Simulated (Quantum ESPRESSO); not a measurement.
# Al2Cu: valence-band photoemission, part 4 of 14

What would valence photoemission of Al2Cu look like, and what sets its shape?

Quantum ESPRESSO 7.5; DFT, PBEsol, plane waves, ultrasoft GBRV pseudopotentials, scalar-relativistic (the session's first sound run).

So far. Step 2 (The base run: self-consistent run): The run ends at a pressure of -3.58 GPa, with forces up to 0.088 eV/Å.

## Step 4: Projected DOS and spectra (continued)

Shapes are the site's partial DOS without matrix elements, which overweights lines from ligand s bands. Emission peaks, by row:

| line | energy (eV) | height (%) |
| --- | --- | --- |
| Cu L-alpha | -3.951 | 100 |
| Al K-beta | -4.251 | 93.89 |
| Al K-beta | -0.7005 | 100 |
| Al K-beta, E along x | -4.351 | 95.28 |
| Al K-beta, E along x | -2.601 | 81.87 |
| Al K-beta, E along x | -0.8005 | 102.2 |
| Al K-beta, E along y | -4.351 | 95.28 |
| Al K-beta, E along y | -2.601 | 81.87 |
| Al K-beta, E along y | -0.8005 | 102.2 |
| Al K-beta, E along z | -4.101 | 93.43 |
| Al K-beta, E along z | -1.901 | 100.8 |
| Al K-beta, E along z | -0.5505 | 98.07 |
| Al L2,3 | -5.251 | 100 |
| Al L2,3 | -2.551 | 45.08 |
| Al L2,3 | -2.001 | 45.64 |
| Al L2,3 | -0.5505 | 79.89 |
| Al L2,3 | -0.4005 | 79.94 |

Broadened DOS, unweighted empty DOS against E, zero at the Fermi level; read off at these points:

| E (eV) | broadened DOS, unweighted empty DOS (states/eV/cell) |
| --- | --- |
| -0.50 | 0.0526 |
| 0.00 | 0.922 |
| 0.50 | 1.60 |
| 1.00 | 1.68 |
| 1.50 | 1.96 |
| 2.00 | 2.28 |
| 2.50 | 2.68 |
| 3.00 | 2.62 |
| 3.50 | 2.55 |
| 4.00 | 2.59 |
| 4.50 | 2.64 |
| 5.00 | 2.75 |
| 5.50 | 2.78 |
| 6.00 | 2.83 |
| 6.50 | 2.93 |
| 7.00 | 3.06 |
| 7.50 | 3.24 |
| 7.67 | 3.29 |
| 8.00 | 3.09 |
| 8.50 | 2.70 |

The spectra weight each projected shell by its atomic cross section (Dirac–Hartree–Slater) and angular factor, for unpolarised light with the analyser at 54.7° from the beam. Broadening, on top of any smearing of the DOS itself: a Gaussian of 0.6 eV and a Lorentzian of 0.2 eV plus 0.08 times the binding energy (full widths), Fermi edge at 20 K. Curves are cut 10 eV under the photon energy, above any shell that the free atom's threshold puts out of reach, or at the lower edge of the window: 11.2 eV at 21.2 eV, 12.5 eV at 40.8 eV, 12.5 eV at 1486.7 eV, 12.5 eV at 5950 eV and 12.5 eV at 9251.7 eV. Dipole terms alone, which is rough above 3 keV; no background, satellites or final-state effects.

Share of each shell in the spectrum's area (%), by photon energy:

| shell | 21.2 eV | 40.8 eV | 1486.7 eV | 5950 eV | 9251.7 eV |
| --- | --- | --- | --- | --- | --- |
| Cu 4s | 0.2 | 0.2 | 1.9 | 13.9 | 22.4 |
| Cu 4p | 1.1 | 0.1 | 1.1 | 3.1 | 3.5 |
| Cu 3d | 92.4 | 93.4 | 88.4 | 55.1 | 38.4 |
| Al 3s | 3.2 | 2.5 | 6.9 | 26.1 | 34.2 |
| Al 3p | 3.1 | 3.7 | 1.7 | 1.8 | 1.5 |

Cross sections used, in Mb an electron:

| shell | 21.2 eV | 40.8 eV | 1486.7 eV | 5950 eV | 9251.7 eV |
| --- | --- | --- | --- | --- | --- |
| Cu 4s | 0.027 | 0.035 | 2.8e-4 | 1.5e-5 | 5.4e-6 |
| Cu 4p | 0.057 | 0.0069 | 5.9e-5 | 1.2e-6 | 3.1e-7 |
| Cu 3d | 0.80 | 1.00 | 8.0e-4 | 3.7e-6 | 5.7e-7 |
| Al 3s | 0.15 | 0.15 | 3.5e-4 | 1.0e-5 | 2.9e-6 |
| Al 3p | 0.070 | 0.10 | 4.0e-5 | 3.1e-7 | 5.9e-8 |

At the Fermi level the DOS is 2.06 states/eV a cell, and on the broadened curves Al 3p holds 44 % of the total there.

## Step 5: The base run: bands

The bands are solved at chosen points on the fixed potential.

Input file bands.in:

```
&control
  calculation = 'bands'
  prefix = 'pes'
  outdir = './tmp'
  pseudo_dir = './pp'
  verbosity = 'high'
/
&system
  ibrav = 0
  nat = 6
  ntyp = 2
  ecutwfc = 40.0
  ecutrho = 200.0
  occupations = 'smearing'
  nbnd = 41
  smearing = 'fd'
  degauss = 0.00367
/
&electrons
  conv_thr = 3.6e-08
  mixing_beta = 0.5
  electron_maxstep = 120
  diago_full_acc = .true.
/
ATOMIC_SPECIES
Cu 63.5460 cu_pbesol_v1.2.uspp.F.UPF
Al 26.9815 al_pbesol_v1.uspp.F.UPF
CELL_PARAMETERS angstrom
 -3.033500000 3.033500000 2.438500000
 3.033500000 -3.033500000 2.438500000
 3.033500000 3.033500000 -2.438500000
ATOMIC_POSITIONS crystal
Cu 0.250000000 0.250000000 0.000000000
Cu 0.750000000 0.750000000 0.000000000
Al 0.341900000 0.158100000 0.500000000
Al 0.841900000 0.341900000 0.183800000
Al 0.658100000 0.841900000 0.500000000
Al 0.158100000 0.658100000 0.816200000
K_POINTS crystal
91
 0.00000000 0.00000000 0.00000000 1
 0.00000000 0.00000000 0.04545455 1
 0.00000000 0.00000000 0.09090909 1
 0.00000000 0.00000000 0.13636364 1
 0.00000000 0.00000000 0.18181818 1
 0.00000000 0.00000000 0.22727273 1
 ! [... 83 more points ...]
 0.00000000 0.04545455 0.00000000 1
 0.00000000 0.00000000 0.00000000 1
```

Started as:

```sh
$ OMP_NUM_THREADS=1 mpirun -n 4 pw.x -nk 4 -in bands.in > bands.out
```

The log of the run:

```text
[banner, memory and clock lines left out]
Program PWSCF v.7.5 starts

          URL

     Atomic positions and unit cell read from directory:
     ./tmp/pes.save/

     Message from routine setup:
     using ibrav=0 with symmetry is DISCOURAGED, use correct ibrav instead

     G-vector sticks info

     bravais-lattice index     =            0
     lattice parameter (alat)  =       9.3251  a.u.
     unit-cell volume          =     605.7136 (a.u.)^3
     number of atoms/cell      =            6
     number of atomic types    =            2
     number of electrons       =        50.00
     number of Kohn-Sham states=           41
     kinetic-energy cutoff     =      40.0000  Ry
     charge density cutoff     =     200.0000  Ry
     Exchange-correlation= SLA  PW   PSX  PSC
                           (   1   4  10   8   0   0   0)

     celldm(1)=   9.325090  celldm(2)=   0.000000  celldm(3)=   0.000000
     celldm(4)=   0.000000  celldm(5)=   0.000000  celldm(6)=   0.000000

     crystal axes: (cart. coord. in units of alat)
               a(1) = (  -0.614738   0.614738   0.494161 )
               a(2) = (   0.614738  -0.614738   0.494161 )
               a(3) = (   0.614738   0.614738  -0.494161 )

     reciprocal axes: (cart. coord. in units 2 pi/alat)
               b(1) = (  0.000000  0.813355  1.011816 )
               b(2) = (  0.813355  0.000000  1.011816 )
               b(3) = (  0.813355  0.813355  0.000000 )

     PseudoPot. # 1 for Cu read from file:
     ./pp/cu_pbesol_v1.2.uspp.F.UPF
     Pseudo is Ultrasoft + core correction, Zval = 19.0
     Generated by new atomic code, or converted to UPF format
     Using radial grid of  867 points,  6 beta functions with:
                l(1) =   0
                l(2) =   0
                l(3) =   1
                l(4) =   1
                l(5) =   2
                l(6) =   2
     Q(r) pseudized with  8 coefficients,  rinner =    1.150   1.150   1.150
                                                       1.150   1.150

     PseudoPot. # 2 for Al read from file:
     ./pp/al_pbesol_v1.uspp.F.UPF
     Pseudo is Ultrasoft + core correction, Zval =  3.0
     Generated by new atomic code, or converted to UPF format
     Using radial grid of  893 points,  3 beta functions with:
                l(1) =   0
                l(2) =   1
                l(3) =   2
     Q(r) pseudized with  8 coefficients,  rinner =    0.900   0.900   0.900
                                                       0.900   0.900

     atomic species   valence    mass     pseudopotential
     Cu               19.00    63.54600     Cu( 1.00)
     Al                3.00    26.98150     Al( 1.00)

     16 Sym. Ops., with inversion, found ( 8 have fractional translation)

                                    s                        frac. trans.

      isym =  1     identity

 cryst.   s( 1) = (     1          0          0      )
                  (     0          1          0      )
                  (     0          0          1      )

 cart.    s( 1) = (  1.0000000  0.0000000  0.0000000 )
                  (  0.0000000  1.0000000 -0.0000000 )
                  (  0.0000000  0.0000000  1.0000000 )

      isym =  2     180 deg rotation - cart. axis [0,0,1]

 cryst.   s( 2) = (     0          1          0      )
                  (     1          0          0      )
                  (    -1         -1         -1      )

 cart.    s( 2) = ( -1.0000000 -0.0000000  0.0000000 )
                  ( -0.0000000 -1.0000000 -0.0000000 )
                  ( -0.0000000 -0.0000000  1.0000000 )

      isym =  3     180 deg rotation - cart. axis [0,1,0]

 cryst.   s( 3) = (     0          0          1      )    f =(  0.5000000 )
                  (    -1         -1         -1      )       (  0.5000000 )
                  (     1          0          0      )       (  0.0000000 )

 cart.    s( 3) = ( -1.0000000  0.0000000 -0.0000000 )    f =(  0.0000000 )
                  ( -0.0000000  1.0000000  0.0000000 )       (  0.0000000 )
                  ( -0.0000000  0.0000000 -1.0000000 )       (  0.4941611 )

      isym =  4     180 deg rotation - cart. axis [1,0,0]

 cryst.   s( 4) = (    -1         -1         -1      )    f =(  0.5000000 )
                  (     0          0          1      )       (  0.5000000 )
                  (     0          1          0      )       (  0.0000000 )

 cart.    s( 4) = (  1.0000000 -0.0000000 -0.0000000 )    f =(  0.0000000 )
                  (  0.0000000 -1.0000000  0.0000000 )       (  0.0000000 )
                  ( -0.0000000 -0.0000000 -1.0000000 )       (  0.4941611 )

      isym =  5     180 deg rotation - cart. axis [1,1,0]

 cryst.   s( 5) = (    -1          0          0      )    f =(  0.5000000 )
                  (     0         -1          0      )       (  0.5000000 )
                  (     1          1          1      )       (  0.0000000 )

 cart.    s( 5) = (  0.0000000  1.0000000 -0.0000000 )    f =(  0.0000000 )
                  (  1.0000000  0.0000000  0.0000000 )       (  0.0000000 )
                  (  0.0000000  0.0000000 -1.0000000 )       (  0.4941611 )

      isym =  6     180 deg rotation - cart. axis [1,-1,0]

 cryst.   s( 6) = (     0         -1          0      )    f =(  0.5000000 )
                  (    -1          0          0      )       (  0.5000000 )
                  (     0          0         -1      )       (  0.0000000 )

 cart.    s( 6) = ( -0.0000000 -1.0000000 -0.0000000 )    f =(  0.0000000 )
                  ( -1.0000000 -0.0000000  0.0000000 )       (  0.0000000 )
                  ( -0.0000000 -0.0000000 -1.0000000 )       (  0.4941611 )

      isym =  7      90 deg rotation - cart. axis [0,0,-1]

 cryst.   s( 7) = (     1          1          1      )
                  (     0          0         -1      )
                  (    -1          0          0      )

 cart.    s( 7) = ( -0.0000000  1.0000000  0.0000000 )
                  ( -1.0000000  0.0000000 -0.0000000 )
                  ( -0.0000000  0.0000000  1.0000000 )

      isym =  8      90 deg rotation - cart. axis [0,0,1]

 cryst.   s( 8) = (     0          0         -1      )
                  (     1          1          1      )
                  (     0         -1          0      )

 cart.    s( 8) = (  0.0000000 -1.0000000  0.0000000 )
                  (  1.0000000 -0.0000000 -0.0000000 )
                  (  0.0000000  0.0000000  1.0000000 )

      isym =  9     inversion

 cryst.   s( 9) = (    -1          0          0      )
[...]
cart.    s( 9) = ( -1.0000000 -0.0000000 -0.0000000 )
[...]
isym = 10     inv. 180 deg rotation - cart. axis [0,0,1]

 cryst.   s(10) = (     0         -1          0      )
[...]
Computing kpt #:     4  of    23 on this pool

     Computing kpt #:     5  of    23 on this pool

     Computing kpt #:     6  of    23 on this pool

     Computing kpt #:     7  of    23 on this pool

     Computing kpt #:     8  of    23 on this pool

     Computing kpt #:     9  of    23 on this pool

     Computing kpt #:    10  of    23 on this pool

     Computing kpt #:    11  of    23 on this pool

     Computing kpt #:    12  of    23 on this pool

     Computing kpt #:    13  of    23 on this pool

     Computing kpt #:    14  of    23 on this pool

     Computing kpt #:    15  of    23 on this pool

     Computing kpt #:    16  of    23 on this pool

     Computing kpt #:    17  of    23 on this pool

     Computing kpt #:    18  of    23 on this pool

     Computing kpt #:    19  of    23 on this pool

     Computing kpt #:    20  of    23 on this pool

     Computing kpt #:    21  of    23 on this pool

     Computing kpt #:    22  of    23 on this pool

     Computing kpt #:    23  of    23 on this pool

     ethr =  7.20E-11,  avg # of iterations = 47.2

     End of band structure calculation

          k = 0.0000 0.0000 0.0000 (  2597 PWs)   bands (ev):

  -103.3378-103.3287 -60.8824 -60.8824 -60.8758 -60.8736 -60.8736 -60.7792
    -0.7638   4.7203   4.9275   4.9275   4.9376   5.8546   5.9859   6.3013
     6.5918   6.8504   6.8504   7.0556   7.0556   8.0014   8.6170   8.8143
     8.8143   9.1967   9.6177  10.0708  11.4351  11.4351  11.6565  15.1978
    15.1978  15.7988  16.1356  21.7770  22.5979  22.7945  22.8890  22.8890
    23.1643

          k = 0.0370 0.0370 0.0000 (  2591 PWs)   bands (ev):

  -103.3378-103.3287 -60.8824 -60.8824 -60.8758 -60.8736 -60.8736 -60.7792
    -0.7469   4.7001   4.9233   4.9280   4.9329   5.8439   5.9888   6.2953
     6.5724   6.8503   6.8505   6.8507   7.0807   8.1723   8.5734   8.7332
     8.8363   9.2416   9.6501  10.1793  11.4862  11.5017  11.6913  14.8101
    14.9006  16.2089  16.4684  21.6961  22.1384  22.4445  23.0583  23.0882
    23.1580

          k = 0.0739 0.0739 0.0000 (  2589 PWs)   bands (ev):

  -103.3378-103.3287 -60.8824 -60.8824 -60.8758 -60.8736 -60.8736 -60.7792
    -0.6962   4.6154   4.9108   4.9129   4.9491   5.8145   5.9976   6.2737
     6.4934   6.5234   6.8498   6.8505   7.1531   8.4113   8.4544   8.5448
     8.8958   9.3029   9.8510  10.4499  11.6329  11.6896  11.7963  14.2486
    14.4042  16.8362  17.0726  21.4152  21.5023  22.0131  22.8173  22.8571
    23.2587

          k = 0.1109 0.1109 0.0000 (  2599 PWs)   bands (ev):

  -103.3378-103.3287 -60.8824 -60.8824 -60.8758 -60.8736 -60.8736 -60.7792
    -0.6119   4.4223   4.8918   4.9133   4.9753   5.7729   6.0120   6.1870
     6.2260   6.4686   6.8490   6.8505   7.2657   8.2858   8.3215   8.5499
     8.9779   9.2860  10.3082  10.8102  11.8597  11.9716  11.9723  13.6970
    13.9198  17.4909  17.7413  20.8362  20.9095  21.5315  22.3001  22.7228
    22.9730

          k = 0.1479 0.1479 0.0000 (  2602 PWs)   bands (ev):

  -103.3378-103.3287 -60.8824 -60.8824 -60.8758 -60.8736 -60.8736 -60.7792
[...]
22.6705

          k = 0.1849 0.1849 0.0000 (  2598 PWs)   bands (ev):

  -103.3378-103.3287 -60.8824 -60.8824 -60.8758 -60.8736 -60.8736 -60.7792
[...]
22.6576

          k = 0.2218 0.2218 0.0000 (  2590 PWs)   bands (ev):

  -103.3378-103.3287 -60.8824 -60.8824 -60.8758 -60.8736 -60.8735 -60.7792
[...]
22.6539

          k = 0.2588 0.2588 0.0000 (  2598 PWs)   bands (ev):

  -103.3378-103.3287 -60.8824 -60.8824 -60.8758 -60.8736 -60.8735 -60.7792
[...]
22.0707

          k = 0.2958 0.2958 0.0000 (  2596 PWs)   bands (ev):

  -103.3378-103.3287 -60.8824 -60.8824 -60.8758 -60.8736 -60.8735 -60.7792
[...]
22.1508

          k = 0.3327 0.3327 0.0000 (  2598 PWs)   bands (ev):

  -103.3378-103.3287 -60.8824 -60.8824 -60.8758 -60.8736 -60.8735 -60.7792
[...]
22.6079

          k = 0.3697 0.3697 0.0000 (  2590 PWs)   bands (ev):

  -103.3378-103.3287 -60.8824 -60.8824 -60.8758 -60.8736 -60.8735 -60.7792
[...]
23.1300

          k = 0.4067 0.4067 0.0000 (  2584 PWs)   bands (ev):

  -103.3378-103.3287 -60.8824 -60.8824 -60.8758 -60.8736 -60.8735 -60.7792
[...]
23.3409

          k = 0.4436 0.3697 0.0000 (  2580 PWs)   bands (ev):

  -103.3378-103.3287 -60.8824 -60.8824 -60.8758 -60.8736 -60.8735 -60.7792
[...]
23.2221

          k = 0.4806 0.3327 0.0000 (  2586 PWs)   bands (ev):

  -103.3378-103.3287 -60.8824 -60.8824 -60.8758 -60.8736 -60.8735 -60.7792
[...]
22.8668

          k = 0.5176 0.2958 0.0000 (  2586 PWs)   bands (ev):

  -103.3378-103.3287 -60.8824 -60.8824 -60.8758 -60.8736 -60.8735 -60.7792
[...]
22.4609

          k = 0.5546 0.2588 0.0000 (  2594 PWs)   bands (ev):

  -103.3378-103.3287 -60.8824 -60.8824 -60.8758 -60.8736 -60.8735 -60.7792
[...]
22.0604

          k = 0.5915 0.2218-0.0000 (  2572 PWs)   bands (ev):

[...]
k = 0.6655 0.1479-0.0000 (  2586 PWs)   bands (ev):

[...]
k = 0.7394 0.0739-0.0000 (  2580 PWs)   bands (ev):

[...]
k = 0.7394-0.0000 0.0000 (  2578 PWs)   bands (ev):

[...]
k = 0.6655 0.0000-0.0000 (  2580 PWs)   bands (ev):

[...]
k = 0.5176-0.0000-0.0000 (  2586 PWs)   bands (ev):

[...]
k = 0.3697 0.0000-0.0000 (  2589 PWs)   bands (ev):

[...]
k = 0.0739-0.0000 0.0000 (  2595 PWs)   bands (ev):

[...]
k =-0.0000-0.0000 0.2271 (  2601 PWs)   bands (ev):

[...]
k =-0.0000-0.0000 0.4543 (  2605 PWs)   bands (ev):

[...]
k =-0.0000-0.0000 0.6814 (  2589 PWs)   bands (ev):

[...]
k = 0.8134-0.0000 0.0976 (  2606 PWs)   bands (ev):

[...]
k = 0.8134-0.0000 0.0325 (  2590 PWs)   bands (ev):

[...]
23.3409

          k = 0.4067 0.4067 0.0460 (  2584 PWs)   bands (ev):

  -103.3378-103.3287 -60.8824 -60.8824 -60.8753 -60.8736 -60.8736 -60.7797
[...]
23.1122

          k = 0.4067 0.4067 0.0920 (  2576 PWs)   bands (ev):

  -103.3376-103.3289 -60.8823 -60.8822 -60.8738 -60.8738 -60.8737 -60.7812
[...]
22.5947

          k = 0.4067 0.4067 0.1380 (  2570 PWs)   bands (ev):

  -103.3374-103.3291 -60.8820 -60.8820 -60.8740 -60.8739 -60.8714 -60.7836
[...]
22.0458

          k = 0.4067 0.4067 0.1840 (  2582 PWs)   bands (ev):

  -103.3371-103.3294 -60.8817 -60.8817 -60.8743 -60.8742 -60.8681 -60.7869
[...]
21.5750

          k = 0.4067 0.4067 0.2300 (  2578 PWs)   bands (ev):

  -103.3367-103.3298 -60.8814 -60.8813 -60.8747 -60.8746 -60.8640 -60.7910
[...]
20.9565

          k = 0.4067 0.4067 0.2759 (  2586 PWs)   bands (ev):

  -103.3363-103.3303 -60.8809 -60.8809 -60.8751 -60.8751 -60.8591 -60.7959
[...]
6.0945   6.2131   6.2892   6.3724   6.5497   6.6102   9.2998   9.3548
    11.0976  11.1570  11.5116  11.7506  12.5748  12.6399  13.3247  14.0647
    17.5551  17.8414  18.0407  18.6765  19.1272  19.3257  19.9023  20.2181
    20.3051

          k = 0.4067 0.4067 0.3219 (  2570 PWs)   bands (ev):

  -103.3357-103.3308 -60.8804 -60.8804 -60.8756 -60.8756 -60.8536 -60.8014
     1.7806   1.9234   3.7383   3.9560   5.4255   5.5115   5.6875   5.9571
     6.0585   6.1714   6.2420   6.2580   6.4417   6.5463   9.4762   9.5975
    11.2192  11.2819  11.6132  12.1789  12.2126  12.7796  13.0065  13.9388
    17.7402  17.9382  17.9966  18.6381  19.0435  19.7025  19.7664  20.1206
    20.6208

          k = 0.4067 0.4067 0.3679 (  2592 PWs)   bands (ev):

  -103.3352-103.3314 -60.8799 -60.8798 -60.8762 -60.8761 -60.8476 -60.8075
     1.9765   2.0938   3.4786   3.6212   5.5272   5.5804   5.7309   5.9832
[... further rows ...]
```

Run time: 37 s. Hardware: 4 MPI ranks of Intel Xeon Platinum 8488C (Sapphire Rapids), shared host; 2.4 min of CPU time.

The electronic bands at the labelled points (eV, zero at the Fermi level; # counts the bands kept):

| point | #13 | #14 | #15 | #16 | #17 | #18 | #19 | #20 |
| --- | --- | --- | --- | --- | --- | --- | --- | --- |
| Γ | -2.93 | -1.98 | -1.37 | -1.17 | -1.17 | -0.79 | -0.37 | 0.09 |
| 0.45 of the way | -2.41 | -2.10 | -2.09 | -1.33 | -0.84 | -0.82 | 1.47 | 1.70 |
| X | -2.82 | -2.78 | -1.46 | -1.28 | -0.98 | -0.62 | 0.79 | 1.24 |
| 0.45 of the way | -3.14 | -3.14 | -2.69 | -2.02 | 0.18 | 0.37 | 3.49 | 3.63 |
| M | -3.27 | -3.14 | -3.14 | -1.75 | 2.52 | 2.95 | 2.95 | 3.37 |
| 0.45 of the way | -3.14 | -3.14 | -1.90 | -1.75 | 0.27 | 0.56 | 1.64 | 2.21 |
| Γ | -2.93 | -1.98 | -1.37 | -1.17 | -1.17 | -0.79 | -0.37 | 0.09 |
| 0.55 of the way | -3.10 | -3.10 | -2.88 | -1.06 | -1.06 | -1.04 | 0.04 | 4.22 |
| Z | -3.24 | -3.18 | -3.18 | -1.01 | 1.49 | 1.77 | 1.77 | 2.05 |
| jump to Z0 | -3.24 | -3.18 | -3.18 | -1.01 | 1.49 | 1.77 | 1.77 | 2.05 |
| 0.45 of the way | -3.26 | -3.15 | -3.15 | -1.55 | 2.12 | 2.46 | 2.46 | 2.70 |
| M | -3.27 | -3.14 | -3.14 | -1.75 | 2.52 | 2.95 | 2.95 | 3.37 |
| jump to X | -2.82 | -2.78 | -1.46 | -1.28 | -0.98 | -0.62 | 0.79 | 1.24 |
| 0.45 of the way | -3.33 | -3.31 | -0.85 | -0.84 | 0.79 | 1.00 | 1.24 | 1.44 |
| P | -3.68 | -3.68 | 0.39 | 0.39 | 0.77 | 0.77 | 1.87 | 1.87 |
| 0.45 of the way | -3.52 | -3.52 | -1.02 | -1.02 | 0.40 | 0.40 | 2.60 | 2.60 |
| N | -3.04 | -3.04 | -2.54 | -2.54 | 0.23 | 0.23 | 4.02 | 4.02 |
| 0.45 of the way | -3.04 | -2.62 | -2.52 | -2.17 | -0.61 | 0.11 | 1.02 | 2.19 |
| Γ | -2.93 | -1.98 | -1.37 | -1.17 | -1.17 | -0.79 | -0.37 | 0.09 |

Of the bands kept, 5 cross the Fermi level on this path.

[end of part 4 of 14]

[Logs are printed without paths, hosts, clocks, repeated set-up lines and the standing remarks that a program may print on its own settings, such as how far it seeks lower states.]

[Hosts, paths, dates, database ids (printed as entryN), source tags and the programs' standing remarks are cut or masked in the printed files.]

[Maps of the electrostatic potential energy from the unnamed code leave out the sawtooth potential of an applied field or a dipole correction, so their vacuum need not be flat; work functions include it.]

[Peak lists hold at most the 14 tallest peaks of each spectrum; further lines can be left out.]
